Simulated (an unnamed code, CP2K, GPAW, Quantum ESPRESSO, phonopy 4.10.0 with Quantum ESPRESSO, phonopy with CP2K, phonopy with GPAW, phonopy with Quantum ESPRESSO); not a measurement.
# AlBiS3 (Pm-3m): modes at Γ in several programs

Wanted: relaxed cell and Γ modes of AlBiS3 (Pm-3m), from more than one program.

Method: DFT LDA, scalar-relativistic, plane waves, JTH PAW pseudopotentials (first level), in Quantum ESPRESSO 7.5.

The structure was built from a prototype and need not be the compound's stable phase.

## 1. Set-up

Symmetry: Pm-3m, No. 221, cubic system. Conventional cell: a = 4.617 Å, b = 4.617 Å, c = 4.617 Å, α = 90.00°, β = 90.00°, γ = 90.00°. Nearest to Bi lie 12 S at 3.26 Å. Al has 6 S at 2.31 Å nearest. Nearest to S lie 2 Al at 2.31 Å and 4 Bi at 3.26 Å. Farther neighbours and most contacts between anions are not listed.

Coordinates:

```cif
data_structure
_symmetry_space_group_name_H-M 'P 1'
_symmetry_Int_Tables_number 1
_cell_length_a 4.6172
_cell_length_b 4.6172
_cell_length_c 4.6172
_cell_angle_alpha 90.000
_cell_angle_beta 90.000
_cell_angle_gamma 90.000
_cell_volume 98.43
loop_
_atom_site_label
_atom_site_type_symbol
_atom_site_fract_x
_atom_site_fract_y
_atom_site_fract_z
_atom_site_occupancy
Bi1 Bi 0.00000 0.00000 0.00000 1
Al2 Al 0.50000 0.50000 0.50000 1
S3 S 0.50000 0.50000 0.00000 1
S4 S 0.50000 0.00000 0.50000 1
S5 S 0.00000 0.50000 0.50000 1
```

## 2. A first look

A cheap run with smearing and empty bands tells whether the crystal has a gap, which sets the smearing width and the k meshes later on.

This step: DFT PBEsol, scalar-relativistic, plane waves, PAW; PAW set soft_1 (unnamed code).

The input, input.yaml:

```yaml
crystal:
  lattice:
    - [4.6172, 0.0, 0.0]
    - [0.0, 4.6172, 0.0]
    - [0.0, 0.0, 4.6172]
  atoms:
    - { symbol: Bi, position: [0.0, 0.0, 0.0] }
    - { symbol: Al, position: [0.5, 0.5, 0.5] }
    - { symbol: S, position: [0.5, 0.5, 0.0] }
    - { symbol: S, position: [0.5, 0.0, 0.5] }
    - { symbol: S, position: [0.0, 0.5, 0.5] }
kpoints:
  mp_grid: { grid: [4, 4, 4] }
hamiltonian:
  xc: pbesol
  pseudopotentials: { kind: paw, paw: { folder: soft_1 }, xc_functional: pbe }
scf:
  occupations: { method: gaussian, width: 0.1 }
output:
  forces: true
  stress: true
  eigenvalues: true
```

The run is started by

```console
> dft run input.yaml --threads 4 --pin off --max-ram 9216MiB --backend cpu --events-out ev --progress --plain --runs-dir out
```

Numbers of over 12 decimals in the logs are rounded to 6 here.

Output:

```text
Engine: dft, x86_64-unknown-linux-gnu
Pseudopotentials: kind: paw
Pseudopotential: Bi, paw, valence charge 15, recommended cutoff 420 eV (normal), soft_1/Bi.paw
Pseudopotential: Al, paw, valence charge 3, recommended cutoff 420 eV (normal), soft_1/Al.paw
Pseudopotential: S, paw, valence charge 6, recommended cutoff 420 eV (normal), soft_1/S.paw
Functional definition: PBEsol
  exchange = pbesol_x
  correlation = pbesol_c
Crystal: 5 atoms, lattice volume = 98.432 Å³
Basis set: ecut = 420 eV, 1935 PW (Γ), exchange–correlation on 64×64×64 points (8 copies of the dense FFT grid, shifted against one another)
Bands: 23, of which v1, the nominal top of the filled ones, is band 18 counted from 1 (17 counted from 0)
Symmetry: 48 space group operations
Space group: Pm-3m (ITA 221), of the structure as read, at distance tolerance 4.6e-5 Å
k-points: 10 of 64
[...]
--- Forces (eV/Å), atoms counted from 1 ---
  atom   1  Bi    -0.00000000     0.00000000     0.00000000
  atom   2  Al     0.00000000     0.00000000     0.00000000
  atom   3  S     -0.00000000     0.00000000    -0.00000000
  atom   4  S      0.00000000    -0.00000000    -0.00000000
  atom   5  S      0.00000000     0.00000000     0.00000000
  max |Σ_I F_I| component: 1.58e-30 eV/Å
--- Stress (GPa, compression-positive) ---
       -1.110519      -0.000000       0.000000
       -0.000000      -1.110519       0.000000
       -0.000000       0.000000      -1.110519
  P = ⅓ Tr σ = -1.1105 GPa (-11.105 kbar)
--- Band table (eV; the first three rows and the last of 10) ---
  k-point 0: bands = [... 14 lower, 7.0894, 7.3563, 7.3563, 7.3563, 9.3534, 11.8451, 11.8451, 11.8451, ... 1 higher]
  k-point 1: bands = [... 14 lower, 6.3362, 6.9712, 7.4676, 7.4676, 10.1050, 11.0039, 11.1050, 11.1050, ... 1 higher]
  k-point 2: bands = [... 14 lower, 6.6481, 7.0344, 7.7558, 7.7558, 8.1863, 10.4395, 10.4395, 13.0378, ... 1 higher]
  k-point 9: bands = [... 14 lower, 7.2358, 9.0046, 9.0046, 9.0046, 11.9228, 11.9228, 11.9228, 13.1412, ... 1 higher]
[key lines of the parts left out:]
SCF converged after 9 iterations
Free energy (F): -15425.602786 eV
Fermi energy:    8.409388 eV
```

Wall time 0.29 s (4 threads of AMD EPYC 9R45, shared host); peak memory 0.41 GiB; 0.81 s of CPU time.

Worked out from the results:

```
pressure          : -1.111 GPa
volume per atom   : 19.69 Å³
gap on the k-mesh : 0 eV
```

No gap opens on this mesh, so smearing is kept; the start stands at -1.1 GPa.

## 3. The level's own cell, Quantum ESPRESSO LDA

A level has its own equilibrium cell, which is sought here; levels that aren't relaxed below take the first one's cell. Plane waves with JTH PAW potentials: the basis doesn't move with the atoms and converges with the cutoff.

This step: DFT LDA, scalar-relativistic, plane waves, JTH PAW pseudopotentials (Quantum ESPRESSO 7.5).

The input, relax.py:

```python
import os
import numpy as np
from ase.io import read, write
from ase.calculators.espresso import Espresso, EspressoProfile
from ase.constraints import FixSymmetry
from ase.optimize import BFGS
from ase.filters import FrechetCellFilter

def calculator(label):
    return Espresso(profile=EspressoProfile(command='mpirun -n 4 pw.x -nk 4', pseudo_dir=os.path.abspath('pseudo')), directory=label,
                    pseudopotentials={'Bi': 'Bi.upf', 'Al': 'Al.upf', 'S': 'S.upf'}, kpts=(8, 8, 8),
                    input_data=dict(ecutwfc=54.0, ecutrho=270.0, occupations='smearing', smearing='fd', degauss=0.00735, conv_thr=1e-10,
                                    mixing_beta=0.7, electron_maxstep=200, tprnfor=True, tstress=True))

atoms = read('POSCAR')
atoms.set_constraint(FixSymmetry(atoms, symprec=1e-3))
atoms.calc = calculator('relax')
opt = BFGS(FrechetCellFilter(atoms), trajectory='relax.traj')
if not opt.run(fmax=0.002, steps=80):
    raise RuntimeError('relaxation not converged')
print('cell', atoms.cell.cellpar().round(4), 'volume per atom', round(atoms.get_volume() / len(atoms), 4))
```

The input, POSCAR:

```
Bi Al S 
 1.0000000000000000
     4.6172000000000004    0.0000000000000000    0.0000000000000000
     0.0000000000000000    4.6172000000000004    0.0000000000000000
     0.0000000000000000    0.0000000000000000    4.6172000000000004
 Bi  Al  S  
   1   1   3
Direct
  0.0000000000000000  0.0000000000000000  0.0000000000000000
  0.5000000000000000  0.5000000000000000  0.5000000000000000
  0.5000000000000000  0.5000000000000000  0.0000000000000000
  0.5000000000000000  0.0000000000000000  0.5000000000000000
  0.0000000000000000  0.5000000000000000  0.5000000000000000
```

The run is started by

```console
> python relax.py
```

Output:

```text
[clock times left out]
Step          Energy          fmax
BFGS:    0   -15140.132209        0.346701
BFGS:    1   -15140.136889        0.316459
BFGS:    2   -15140.157477        0.013591
BFGS:    3   -15140.157636        0.000507
cell [ 4.567  4.567  4.567 90.    90.    90.   ] volume per atom 19.0514
```

The steps of the relaxation:

```tsv
step	energy less that of the first step (eV)	volume (Å³)
1	0.0000	98.43
2	-0.0047	98.14
3	-0.0253	95.14
4	-0.0254	95.26
```

```tsv
conventional cell, symmetrised	before	after	change
a (Å)	4.617	4.567	-1.1 %
b (Å)	4.617	4.567	-1.1 %
c (Å)	4.617	4.567	-1.1 %
volume (Å³/atom)	19.69	19.05	-3.2 %
```

Final coordinates:

```
Bi Al S
1.0
     4.56701    0.00000    0.00000
     0.00000    4.56701    0.00000
     0.00000    0.00000    4.56701
Bi Al S
1 1 3
Direct
  0.00000 0.00000 0.00000
  0.50000 0.50000 0.50000
  0.50000 0.50000 0.00000
  0.50000 0.00000 0.50000
  0.00000 0.50000 0.50000
```

Worked out from the results:

* volume per atom: 19.05 Å³

The cutoff is raised for this step, since the stress converges more slowly than the forces and a low one would shrink the cell.

## 4. Displaced cells, Quantum ESPRESSO LDA (own cell)

At the zone centre all cells move alike, so single atoms of the unit cell are moved, by 0.02 Å along the few directions that symmetry leaves unlike.

The input, forces.py:

```python
import os
import numpy as np
from ase.io import read, write
from ase.calculators.espresso import Espresso, EspressoProfile
from glob import glob

def calculator(label):
    return Espresso(profile=EspressoProfile(command='mpirun -n 4 pw.x -nk 4', pseudo_dir=os.path.abspath('pseudo')), directory=label,
                    pseudopotentials={'Bi': 'Bi.upf', 'Al': 'Al.upf', 'S': 'S.upf'}, kpts=(8, 8, 8),
                    input_data=dict(ecutwfc=40.0, ecutrho=200.0, occupations='smearing', smearing='fd', degauss=0.00735, conv_thr=1e-10,
                                    mixing_beta=0.7, electron_maxstep=200, tprnfor=True, tstress=False))

forces = []
for name in sorted(glob('POSCAR-*')):
    atoms = read(name, format='vasp')
    atoms.calc = calculator(name.replace('POSCAR', 'disp'))
    forces.append(atoms.get_forces())
    print(name, 'energy', round(atoms.get_potential_energy(), 6), 'eV  largest force', round(float(abs(forces[-1]).max()), 5), 'eV/A', flush=True)
np.save('forces.npy', np.array(forces))
```

The input, POSCAR:

```
Bi Al S 
 1.0000000000000000
     4.5670116999999992    0.0000000000000000    0.0000000000000000
     0.0000000000000000    4.5670116999999992    0.0000000000000000
     0.0000000000000000    0.0000000000000000    4.5670116999999992
 Bi  Al  S  
   1   1   3
Direct
  0.0000000000000000  0.0000000000000000  0.0000000000000000
  0.5000000000000000  0.5000000000000000  0.5000000000000000
  0.5000000000000000  0.5000000000000000  0.0000000000000000
  0.5000000000000000  0.0000000000000000  0.5000000000000000
  0.0000000000000000  0.5000000000000000  0.5000000000000000
```

The input, displace.py:

```python
import phonopy
from phonopy.interface.calculator import read_crystal_structure, write_supercells_with_displacements

cell, info = read_crystal_structure('POSCAR', interface_mode='vasp')
ph = phonopy.Phonopy(cell, supercell_matrix=[1, 1, 1], primitive_matrix='P')
ph.generate_displacements(distance=0.02)
write_supercells_with_displacements('vasp', ph.supercell, ph.supercells_with_displacements)
ph.save('phonopy_disp.yaml')
print(len(ph.supercells_with_displacements), 'displaced supercells of', len(ph.supercell), 'atoms')
```

The run is started by

```console
> python displace.py
> python forces.py
```

Output:

```text
POSCAR-001 energy -15140.126271 eV  largest force 0.07803 eV/A
POSCAR-002 energy -15140.123743 eV  largest force 0.21714 eV/A
POSCAR-003 energy -15140.124106 eV  largest force 0.226 eV/A
```

The largest force components lie between 0.078 and 0.23 eV/Å. The forces are taken at 40 Ry, well under the cutoff of the relaxation, so they carry a larger basis error.

## 5. From forces to phonons, Quantum ESPRESSO LDA (own cell)

Forces over shifts give the constants, symmetry fills in the rest, and the drift of the forces is removed so that the acoustic modes vanish at Γ.

The input, phonons.py:

```python
import numpy as np
import phonopy

ph = phonopy.load('phonopy_disp.yaml', produce_fc=False, is_nac=False)
f = np.load('forces.npy')
ph.forces = f - f.mean(axis=1, keepdims=True)
ph.produce_force_constants()
ph.symmetrize_force_constants()
ph.run_qpoints([[0, 0, 0]])
print('THz', np.round(ph.qpoints.frequencies[0], 3))
ph.set_irreps([0, 0, 0], degeneracy_tolerance=0.05)
ph.show_irreps()
```

The run is started by

```console
> python phonons.py
```

Output:

```text
THz [-4.782 -4.782 -4.782 -4.524 -4.524 -4.524  0.     0.     0.     3.127
  3.127  3.127 14.055 14.055 14.055]

-------------------------------
  Irreducible representations
-------------------------------
q-point: [0. 0. 0.]
Point group: m-3m
Point group at q-point: m-3m

Original rotation matrices:

     1         2         3         4         5         6
 --------  --------  --------  --------  --------  --------
  1  0  0  -1  0  0   0 -1  0   0  1  0  -1  0  0   1  0  0
  0  1  0   0 -1  0   1  0  0  -1  0  0   0 -1  0   0  1  0
  0  0  1   0  0 -1   0  0  1   0  0 -1   0  0  1   0  0 -1

     7         8         9        10        11        12
 --------  --------  --------  --------  --------  --------
  0  1  0   0 -1  0   1  0  0  -1  0  0   0 -1  0   0  1  0
 -1  0  0   1  0  0   0 -1  0   0  1  0  -1  0  0   1  0  0
  0  0  1   0  0 -1   0  0 -1   0  0  1   0  0 -1   0  0  1

    13        14        15        16        17        18
 --------  --------  --------  --------  --------  --------
 -1  0  0   1  0  0   0  1  0   0 -1  0   0  0  1   0  0 -1
  0  1  0   0 -1  0   1  0  0  -1  0  0   1  0  0  -1  0  0
  0  0 -1   0  0  1   0  0 -1   0  0  1   0  1  0   0 -1  0

    19        20        21        22        23        24
 --------  --------  --------  --------  --------  --------
  0  0  1   0  0 -1   0  0  1   0  0 -1   0  0  1   0  0 -1
  0 -1  0   0  1  0  -1  0  0   1  0  0   0  1  0   0 -1  0
  1  0  0  -1  0  0   0 -1  0   0  1  0  -1  0  0   1  0  0

    25        26        27        28        29        30
 --------  --------  --------  --------  --------  --------
  0  0 -1   0  0  1   0  0 -1   0  0  1   0  0 -1   0  0  1
  1  0  0  -1  0  0   0 -1  0   0  1  0  -1  0  0   1  0  0
  0 -1  0   0  1  0  -1  0  0   1  0  0   0  1  0   0 -1  0

    31        32        33        34        35        36
 --------  --------  --------  --------  --------  --------
  0  0 -1   0  0  1   0  1  0   0 -1  0   1  0  0  -1  0  0
[...]
37        38        39        40        41        42
 --------  --------  --------  --------  --------  --------
[...]
43        44        45        46        47        48
 --------  --------  --------  --------  --------  --------
[...]
Transformation matrix:

 1.000  0.000  0.000
 0.000  1.000  0.000
 0.000  0.000  1.000

Rotation matrices after transformation matrix:

     E         i        C4        S4       C4^2       sgh
 --------  --------  --------  --------  --------  --------
[...]
C4        S4       C4^2       sgh       C2        sgd
 --------  --------  --------  --------  --------  --------
[...]
C4^2       sgh       C2        sgd       C3        S6
 --------  --------  --------  --------  --------  --------
[...]
C2        sgd       C3        S6        C4        S4
 --------  --------  --------  --------  --------  --------
[...]
C3        S6        C2        sgd       C3        S6
 --------  --------  --------  --------  --------  --------
[...]
C4        S4        C3        S6        C4        S4
 --------  --------  --------  --------  --------  --------
[...]
0  1  0   0 -1  0   0  0  1   0  0 -1   0  0  1   0  0 -1
  1  0  0  -1  0  0   1  0  0  -1  0  0   0 -1  0   0  1  0

    C3        S6        C2        sgd       C3        S6
 --------  --------  --------  --------  --------  --------
  0 -1  0   0  1  0  -1  0  0   1  0  0   0 -1  0   0  1  0
  0  0  1   0  0 -1   0  0  1   0  0 -1   0  0 -1   0  0  1
 -1  0  0   1  0  0   0  1  0   0 -1  0   1  0  0  -1  0  0

    C2        sgd       C3        S6        C4        S4
 --------  --------  --------  --------  --------  --------
 -1  0  0   1  0  0   0  1  0   0 -1  0   1  0  0  -1  0  0
  0  0 -1   0  0  1   0  0 -1   0  0  1   0  0 -1   0  0  1
  0 -1  0   0  1  0  -1  0  0   1  0  0   0  1  0   0 -1  0

Character table:

  1 (  -4.782): T2u
    ( 3,   0.0) ( 3, 180.0) ( 1, 180.0) ( 1,   0.0) ( 1, 180.0) ( 1,   0.0)
    ( 1, 180.0) ( 1,   0.0) ( 1, 180.0) ( 1,   0.0) ( 1,   0.0) ( 1, 180.0)
    ( 1, 180.0) ( 1,   0.0) ( 1,   0.0) ( 1, 180.0) ( 0,   0.0) ( 0,   0.0)
    ( 1,   0.0) ( 1, 180.0) ( 0,   0.0) ( 0,   0.0) ( 1, 180.0) ( 1,   0.0)
    ( 0,   0.0) ( 0,   0.0) ( 1,   0.0) ( 1, 180.0) ( 0,   0.0) ( 0,   0.0)
    ( 1, 180.0) ( 1,   0.0) ( 0,   0.0) ( 0,   0.0) ( 1, 180.0) ( 1,   0.0)
    ( 0,   0.0) ( 0,   0.0) ( 1,   0.0) ( 1, 180.0) ( 0,   0.0) ( 0,   0.0)
    ( 1,   0.0) ( 1, 180.0) ( 0,   0.0) ( 0,   0.0) ( 1, 180.0) ( 1,   0.0)

  4 (  -4.524): T1u
    ( 3,   0.0) ( 3, 180.0) ( 1,   0.0) ( 1, 180.0) ( 1, 180.0) ( 1,   0.0)
    ( 1,   0.0) ( 1, 180.0) ( 1, 180.0) ( 1,   0.0) ( 1, 180.0) ( 1,   0.0)
    ( 1, 180.0) ( 1,   0.0) ( 1, 180.0) ( 1,   0.0) ( 0,   0.0) ( 0,   0.0)
    ( 1, 180.0) ( 1,   0.0) ( 0,   0.0) ( 0,   0.0) ( 1,   0.0) ( 1, 180.0)
    ( 0,   0.0) ( 0,   0.0) ( 1, 180.0) ( 1,   0.0) ( 0,   0.0) ( 0,   0.0)
    ( 1,   0.0) ( 1, 180.0) ( 0,   0.0) ( 0,   0.0) ( 1,   0.0) ( 1, 180.0)
    ( 0,   0.0) ( 0,   0.0) ( 1, 180.0) ( 1,   0.0) ( 0,   0.0) ( 0,   0.0)
    ( 1, 180.0) ( 1,   0.0) ( 0,   0.0) ( 0,   0.0) ( 1,   0.0) ( 1, 180.0)

  7 (  -0.000): T1u
[...]
10 (   3.127): T1u
[...]
13 (  14.055): T1u
    ( 3,   0.0) ( 3, 180.0) ( 1,   0.0) ( 1, 180.0) ( 1, 180.0) ( 1,   0.0)
    ( 1,   0.0) ( 1, 180.0) ( 1, 180.0) ( 1,   0.0) ( 1, 180.0) ( 1,   0.0)
    ( 1, 180.0) ( 1,   0.0) ( 1, 180.0) ( 1,   0.0) ( 0,   0.0) ( 0,   0.0)
    ( 1, 180.0) ( 1,   0.0) ( 0,   0.0) ( 0,   0.0) ( 1,   0.0) ( 1, 180.0)
    ( 0,   0.0) ( 0,   0.0) ( 1, 180.0) ( 1,   0.0) ( 0,   0.0) ( 0,   0.0)
    ( 1,   0.0) ( 1, 180.0) ( 0,   0.0) ( 0,   0.0) ( 1,   0.0) ( 1, 180.0)
    ( 0,   0.0) ( 0,   0.0) ( 1, 180.0) ( 1,   0.0) ( 0,   0.0) ( 0,   0.0)
    ( 1, 180.0) ( 1,   0.0) ( 0,   0.0) ( 0,   0.0) ( 1,   0.0) ( 1, 180.0)
```

Numbers from this step:

```
highest optical zone-centre mode (no LO-TO term) : 468.8 cm⁻¹
lowest optical zone-centre mode                  : -159.5 cm⁻¹
```

No LO-TO term; unit eigenvectors of the mass-weighted matrix. The modes at Γ (shares of kinetic energy by element, %) (negative means imaginary):

```tsv
mode	frequency (cm⁻¹)	symmetry	Bi %	Al %	S %
1	-159.5	T2u	0	0	100
2	-159.5	T2u	0	0	100
3	-159.5	T2u	0	0	100
4	-150.9	T1u	27	0	73
5	-150.9	T1u	27	0	73
6	-150.9	T1u	27	0	73
7	0.0	T1u	63	8	29
8	0.0	T1u	63	8	29
9	0.0	T1u	63	8	29
10	104.3	T1u	10	54	36
11	104.3	T1u	10	54	36
12	104.3	T1u	10	54	36
13	468.8	T1u	0	37	63
14	468.8	T1u	0	37	63
15	468.8	T1u	0	37	63
```

Displacements in mode 2 (-159.5 cm⁻¹), the largest set to 1:
```
Bi1  0.00  0.00  0.00
Al2  0.00  0.00  0.00
S3   0.00 -0.16  0.00
S4   0.00  0.00  1.00
S5   0.00  0.16 -1.00
```

Displacements in mode 5 (-150.9 cm⁻¹), the largest set to 1:
```
Bi1 -0.34  0.00  0.00
Al2 -0.01  0.00  0.00
S3   1.00  0.00  0.00
S4   1.00  0.00  0.00
S5   0.25  0.00  0.00
```

The lowest optical mode at Γ is imaginary, 160i cm⁻¹.

## 6. Displaced cells, GPAW LDA

Plane waves don't move with the atoms and converge with the cutoff; the PAW setups add fixed atomic parts.

This step: DFT LDA, scalar-relativistic, plane waves, GPAW PAW setups (GPAW 26.7.0).

The input, forces.py:

```python
import os
import numpy as np
from ase.io import read, write
from gpaw import GPAW, PW, FermiDirac
from glob import glob
from ase.parallel import parprint, world

def calculator(label):
    return GPAW(mode=PW(500), xc='LDA', kpts={'size': (8, 8, 8), 'gamma': True}, occupations=FermiDirac(0.1),
                convergence={'forces': 1e-4, 'density': 1e-7}, maxiter=200, txt=label + '.txt')

forces = []
for name in sorted(glob('POSCAR-*')):
    atoms = read(name, format='vasp')
    atoms.calc = calculator(name.replace('POSCAR', 'disp'))
    forces.append(atoms.get_forces())
    parprint(name, 'energy', round(atoms.get_potential_energy(), 6), 'eV  largest force', round(float(abs(forces[-1]).max()), 5), 'eV/A', flush=True)
if world.rank == 0:
    np.save('forces.npy', np.array(forces))
```

POSCAR is that of step 4.

displace.py is that of step 4.

The run is started by

```console
> python displace.py
> mpirun -n 4 gpaw python forces.py
```

Output:

```text
POSCAR-001 energy -25.393796 eV  largest force 0.07863 eV/A
POSCAR-002 energy -25.391173 eV  largest force 0.22294 eV/A
POSCAR-003 energy -25.391581 eV  largest force 0.23064 eV/A
```

Hardware: 4 MPI ranks.

Numbers from this step:

| Property | Result |
| --- | --- |
| net force left over, by displaced cell | 1.00e-5, 0, 1.00e-5 eV/Å |

The largest force components lie between 0.079 and 0.23 eV/Å.

(Part 1 of 3 ends here.)

[Host names and launcher messages were left out of these logs when they were recorded.]

[Logs are printed without paths, hosts, clocks, repeated set-up lines and the standing remarks that a program may print on its own settings, such as how far it seeks lower states.]

[Hosts, paths, dates, database ids (printed as entryN), source tags and the programs' standing remarks are cut or masked in the printed files.]
